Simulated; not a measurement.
# V/AlN/V: the effect of an inserted layer, part 4 of 7

The clean V/AlN/V junction against two with a changed interface. Both electrodes are V bcc(001); the barrier is AlN rock salt(001) (non-polar). In the first transport cell, after relaxation, the nearest pair of electrode and barrier is V–N at 1.99 Å, along the normal, at the lower face and V–N at 1.99 Å, along the normal, at the upper one. Added layers are forced onto the same net, whatever their own spacing. All share a net of side 2.98 Å, which strains the lower electrode by +0.0 % and the barrier by +3.5 %, against typed lattice constants near PBE's. The first steps treat the bulk electrodes alone.

PBE DFT, plane waves, PAW files (the session's first sound run).

So far, transmission at the Fermi level (a spin, zone mean): step 4 (transmission over a wide range of energy, atomic planes in the barrier 4, gap …) 0.00290; step 5 (conductance, atomic planes in the barrier 4, gap between the electrodes 9.87 Å) 0.00287.

### 6. Relaxing the interfaces, 18 atoms, inserted VN layer at the left face

This step: PBE DFT, plane waves, PAW files.

System of this step: V/VN layer/AlN/V. The cell holds 18 atoms: 9 V, 5 N and 4 Al. Its edges and angles: a = 2.980 Å, b = 2.980 Å, c = 38.203 Å, α = 90.0°, β = 90.0°, γ = 90.0°. Vacuum lies along c.

The new interface needs a relaxation of its own, since bond lengths at the faces set the dipole and the overlap. A short slab in vacuum serves: only the barrier and the layers next to it are taken over, and later cells can add or drop layers in the barrier's middle. The dipole correction removes the field that unlike faces would set up across the vacuum.

File input.yaml:

```yaml
crystal:
  lattice:
    - [2.98, 0.0, 0.0]
    - [0.0, 2.98, 0.0]
    - [0.0, 0.0, 38.2032609232]
  atoms:
    - { symbol: V, position: [0.5, 0.5, 0.2094062079] }
    - { symbol: V, position: [0.0, 0.0, 0.2484081141] }
    - { symbol: V, position: [0.5, 0.5, 0.2874100204] }
    - { symbol: V, position: [0.0, 0.0, 0.3264119266] }
    - { symbol: V, position: [0.5, 0.0, 0.3978674802] }
    - { symbol: "N", position: [0.0, 0.5, 0.3978674802] }
    - { symbol: "N", position: [0.5, 0.0, 0.4578100072] }
    - { symbol: Al, position: [0.0, 0.5, 0.4578100072] }
    - { symbol: "N", position: [0.0, 0.5, 0.509755187] }
    - { symbol: Al, position: [0.5, 0.0, 0.509755187] }
    - { symbol: "N", position: [0.5, 0.0, 0.5617003667] }
    - { symbol: Al, position: [0.0, 0.5, 0.5617003667] }
    - { symbol: "N", position: [0.0, 0.5, 0.6136455464] }
    - { symbol: Al, position: [0.5, 0.0, 0.6136455464] }
    - { symbol: V, position: [0.0, 0.5, 0.6735880734] }
    - { symbol: V, position: [0.5, 0.0, 0.7125899796] }
    - { symbol: V, position: [0.0, 0.5, 0.7515918859] }
    - { symbol: V, position: [0.5, 0.0, 0.7905937921] }
kpoints:
  mp_grid: { grid: [8, 8, 1] }
scf:
  occupations: { method: fermi_dirac, width: 0.1 }
  max_iter: 150
hamiltonian:
  xc: pbe
efield:
  axis: 3
  dipole_correction: true
relax:
  f_tol: 0.04
  max_steps: 60
output:
  forces: true
```

Command:

```console
dft run input.yaml --threads 4 --pin off --max-ram 10240MiB --backend cpu --events-out ev --progress --plain --runs-dir out
```

Numbers of over 12 decimals in the logs are rounded to 6 here.

Output:

```text
[...]
Crystal: 18 atoms, lattice volume = 339.260 Å³
Basis set: ecut = 420 eV, 6435 PW (Γ), exchange–correlation on 40×40×512 points (8 copies of the dense FFT grid, shifted against one another)
Bands: 95, of which v1, the nominal top of the filled ones, is band 77 counted from 1 (76 counted from 0)
Symmetry: 4 space group operations
[...]
k-points: 25 of 64
[...]
SCF iter   1: F=—  HF=-30287.233407 eV  |F-HF|=—  |Δ(HF+E_count)|=         —  Δρ=2.00e-2  dr2=3.48e1  ethr=1.77e-3  p=0.008 e·Å  D=4.33e-3 V/Å  ΔV_dip=-0.17 eV  dr2_dipole=4.20e1  V_vac-E_F(+/−)=3.73/3.89 eV  ⟨swp⟩=8.6  Hψ=10780  notcnv=0
[...]
SCF iter   7: F=-30287.101278 eV  HF=-30287.101281 eV  |F-HF|=3.25e-6  |Δ(HF+E_count)|=   6.94e-7  Δρ=3.75e-5  dr2=7.46e-6  ethr=2.60e-8  p=-0.001 e·Å  D=-2.93e-4 V/Å  ΔV_dip=0.01 eV  dr2_dipole=1.44e-7  V_vac-E_F(+/−)=3.89/3.88 eV  ⟨swp⟩=4.8  Hψ=7634  notcnv=0
[...]
SCF 1 converged in 7 iterations: F = -30287.101278 eV  dr2 = 7.46e-6
[...]
relax step   1: F+E_penalty+E_count = -30287.10127810 eV  Δ(F+E_penalty+E_count) = +0.000e0 eV  max|allowed force component| = 8.282e-1 eV/Å  Δτ_max = 0.0000 Å  (7 SCF iters, dr2 threshold 4.00e-5 eV, accepted)
[...]
SCF iter   1: F=—  HF=-30288.186160 eV  |F-HF|=—  |Δ(HF+E_count)|=         —  Δρ=4.10e-2  dr2=6.73e1  ethr=3.10e-3  p=-0.001 e·Å  D=-2.93e-4 V/Å  ΔV_dip=0.01 eV  dr2_dipole=1.73e-2  V_vac-E_F(+/−)=3.98/3.96 eV  ⟨swp⟩=5.2  Hψ=6330  notcnv=0
[...]
SCF iter   8: F=-30287.519564 eV  HF=-30287.519576 eV  |F-HF|=1.23e-5  |Δ(HF+E_count)|=   8.10e-6  Δρ=4.38e-5  dr2=1.59e-5  ethr=2.78e-8  p=-0.000 e·Å  D=-2.48e-4 V/Å  ΔV_dip=0.01 eV  dr2_dipole=1.84e-7  V_vac-E_F(+/−)=3.85/3.84 eV  ⟨swp⟩=4.7  Hψ=7279  notcnv=0
[...]
SCF 2 converged in 8 iterations: F = -30287.519564 eV  dr2 = 1.59e-5
relax step   2: F+E_penalty+E_count = -30287.51956371 eV  Δ(F+E_penalty+E_count) = -4.183e-1 eV  max|allowed force component| = 7.147e-1 eV/Å  Δτ_max = 0.1945 Å  (8 SCF iters, dr2 threshold 4.29e-5 eV, accepted)
SCF iter   1: F=—  HF=-30288.251310 eV  |F-HF|=—  |Δ(HF+E_count)|=         —  Δρ=3.17e-2  dr2=3.80e1  ethr=3.10e-3  p=-0.000 e·Å  D=-2.48e-4 V/Å  ΔV_dip=0.01 eV  dr2_dipole=5.84e-1  V_vac-E_F(+/−)=3.92/3.91 eV  ⟨swp⟩=4.8  Hψ=6072  notcnv=0
[...]
SCF iter   8: F=-30287.830610 eV  HF=-30287.830614 eV  |F-HF|=3.87e-6  |Δ(HF+E_count)|=   4.26e-6  Δρ=2.75e-5  dr2=6.22e-6  ethr=2.07e-8  p=-0.001 e·Å  D=-3.83e-4 V/Å  ΔV_dip=0.01 eV  dr2_dipole=9.43e-8  V_vac-E_F(+/−)=3.82/3.81 eV  ⟨swp⟩=4.6  Hψ=7208  notcnv=0
SCF 3 converged in 8 iterations: F = -30287.830610 eV  dr2 = 6.22e-6
[...]
relax step   3: F+E_penalty+E_count = -30287.83060972 eV  Δ(F+E_penalty+E_count) = -3.110e-1 eV  max|allowed force component| = 6.270e-1 eV/Å  Δτ_max = 0.1946 Å  (8 SCF iters, dr2 threshold 3.19e-5 eV, accepted)
[...]
relax step   4: F+E_penalty+E_count = -30288.07354853 eV  Δ(F+E_penalty+E_count) = -2.429e-1 eV  max|allowed force component| = 3.153e-1 eV/Å  Δτ_max = 0.1948 Å  (7 SCF iters, dr2 threshold 1.00e-4 eV, accepted)
[...]
relax step   5: F+E_penalty+E_count = -30288.26361951 eV  Δ(F+E_penalty+E_count) = -1.901e-1 eV  max|allowed force component| = 3.974e-1 eV/Å  Δτ_max = 0.2000 Å  (10 SCF iters, dr2 threshold 2.52e-5 eV, accepted)
[...]
relax step   6: F+E_penalty+E_count = -30288.38033652 eV  Δ(F+E_penalty+E_count) = -1.167e-1 eV  max|allowed force component| = 1.657e-1 eV/Å  Δτ_max = 0.2000 Å  (8 SCF iters, dr2 threshold 3.99e-5 eV, accepted)
[...]
relax step   7: F+E_penalty+E_count = -30288.40892160 eV  Δ(F+E_penalty+E_count) = -2.859e-2 eV  max|allowed force component| = 1.205e-1 eV/Å  Δτ_max = 0.1549 Å  (10 SCF iters, dr2 threshold 4.77e-6 eV, accepted)
[...]
relax step   8: F+E_penalty+E_count = -30288.41031895 eV  Δ(F+E_penalty+E_count) = -1.397e-3 eV  max|allowed force component| = 3.029e-2 eV/Å  Δτ_max = 0.0158 Å  (7 SCF iters, dr2 threshold 2.52e-6 eV, accepted)
[...]
SCF iter   4: F=-30288.410319 eV  HF=-30288.410319 eV  |F-HF|=5.17e-8  |Δ(HF+E_count)|=   6.61e-9  Δρ=2.74e-6  dr2=6.73e-8  ethr=6.49e-11  p=-0.001 e·Å  D=-5.30e-4 V/Å  ΔV_dip=0.02 eV  dr2_dipole=2.37e-9  V_vac-E_F(+/−)=3.79/3.77 eV  ⟨swp⟩=5.0  Hψ=7863  notcnv=0
SCF 9 converged in 4 iterations: F = -30288.410319 eV  dr2 = 6.73e-8
relax step   9: F+E_penalty+E_count = -30288.41031925 eV  Δ(F+E_penalty+E_count) = -2.941e-7 eV  max|allowed force component| = 3.024e-2 eV/Å  Δτ_max = 0.0000 Å  (4 SCF iters, accepted)
SCF converged after 4 iterations
Free energy (F): -30288.410319 eV
[...]
Internal energy: -30287.941064 eV  (E = F + TS)
E sigma→0 (E₀):  -30288.175692 eV
Entropy (-TS):   -0.469255 eV (-26.070 meV/atom)
Fermi energy:    7.307866 eV
Dipole field:    D = -0.000580 V/Å  (p = -0.001088 e·Å, saw-weighted, corrected)
Work function:   Φ+ = 3.7948 eV   Φ− = 3.7727 eV
[...]
--- Forces (eV/Å), atoms counted from 1 ---
  atom   1  V      0.00000000     0.00000000     0.01730885
  atom   2  V     -0.00000000     0.00000000    -0.00577873
  atom   3  V     -0.00000000     0.00000000    -0.01847320
  atom   4  V      0.00000000     0.00000000     0.00242710
  atom   5  V      0.00000000     0.00000000     0.01556119
  atom   6  N     -0.00000000     0.00000000    -0.01567438
  atom   7  N     -0.00000000     0.00000000    -0.01974647
  atom   8  Al     0.00000000     0.00000000     0.01474674
  atom   9  N     -0.00000000     0.00000000    -0.01006248
  atom  10  Al     0.00000000     0.00000000     0.01091645
  atom  11  N      0.00000000     0.00000000     0.00717924
  atom  12  Al    -0.00000000     0.00000000    -0.01776889
  atom  13  N      0.00000000     0.00000000     0.03024265
  atom  14  Al    -0.00000000     0.00000000    -0.00585358
  atom  15  V      0.00000000     0.00000000     0.00370675
  atom  16  V     -0.00000000     0.00000000    -0.00395231
  atom  17  V     -0.00000000     0.00000000    -0.00844692
  atom  18  V      0.00000000     0.00000000     0.00370869
  max |Σ_I F_I| component: 4.07e-5 eV/Å
--- Relaxed structure (9 steps of the walk, 9 accepted, 0 SCFs on fresh bases) ---
  F+E_penalty+E_count = -30288.41031925 eV   max|allowed force component| = 3.024e-2 eV/Å
  atoms:
    - { symbol: V, position: [0.5, 0.5, 0.234269] }
    - { symbol: V, position: [4.495855998188242e-17, 0.0, 0.269467] }
    - { symbol: V, position: [0.5, 0.5, 0.307958] }
    - { symbol: V, position: [5.0794410827965365e-17, 0.0, 0.350204] }
    - { symbol: V, position: [0.5, 0.0, 0.398298] }
    - { symbol: N, position: [6.549933081514144e-19, 0.5, 0.398174] }
    - { symbol: N, position: [0.5, 0.0, 0.454667] }
    - { symbol: Al, position: [-9.683987228954312e-18, 0.5, 0.453274] }
    - { symbol: N, position: [-7.481219677999144e-18, 0.5, 0.506251] }
    - { symbol: Al, position: [0.5, 0.0, 0.505990] }
    - { symbol: N, position: [0.5, 0.0, 0.558609] }
    - { symbol: Al, position: [-8.73785434360627e-18, 0.5, 0.557608] }
    - { symbol: N, position: [-9.463549195008676e-18, 0.5, 0.609213] }
    - { symbol: Al, position: [0.5, 0.0, 0.610863] }
    - { symbol: V, position: [-2.667428675749001e-17, 0.5, 0.661094] }
    - { symbol: V, position: [0.5, 0.0, 0.696355] }
    - { symbol: V, position: [-3.1261861335370206e-17, 0.5, 0.736949] }
    - { symbol: V, position: [0.5, 0.0, 0.772314] }
```

Wall time 3.3 min (4 threads of AMD EPYC 7R13 (Zen 3), shared host); peak memory 1.4 GiB; 13 min of CPU time.

The steps of the relaxation:

```
step  energy less that of the first step (eV)  largest force component (eV/Å)
   1                                   0.0000                          0.8282
   2                                  -0.4183                          0.7147
   3                                  -0.7293                          0.6270
   4                                  -0.9723                          0.3153
   5                                  -1.1623                          0.3974
   6                                  -1.2791                          0.1657
   7                                  -1.3076                          0.1205
   8                                  -1.3090                          0.0303
   9                                  -1.3090                          0.0302
```

The run keeps the 4 symmetry operations that it works with, so distortions that break them were not tested.

The atoms that moved most (Å):

```
atom     dx     dy      dz  length
  V1  0.000  0.000   0.950   0.950
  V4  0.000  0.000   0.909   0.909
  V2  0.000  0.000   0.805   0.805
  V3  0.000  0.000   0.785   0.785
 V18  0.000  0.000  -0.698   0.698
 V16  0.000  0.000  -0.620   0.620
 V17  0.000  0.000  -0.559   0.559
 V15  0.000  0.000  -0.477   0.477
```

Numbers from this step:

- free energy: -30288.4103 eV
- Fermi energy: 7.308 eV

The largest force component on a free atom ends at 0.030 eV/Å. At one or more of this run's solves the program warned of density in the dipole ramp over its bound, where dipole, forces and levels can be off.

(Part 4 of 7 ends here.)

[Logs are printed without paths, hosts, clocks, repeated set-up lines and the standing remarks that a program may print on its own settings, such as how far it seeks lower states.]

[Hosts, paths, dates, database ids (printed as entryN), source tags and the programs' standing remarks are cut or masked in the printed files.]
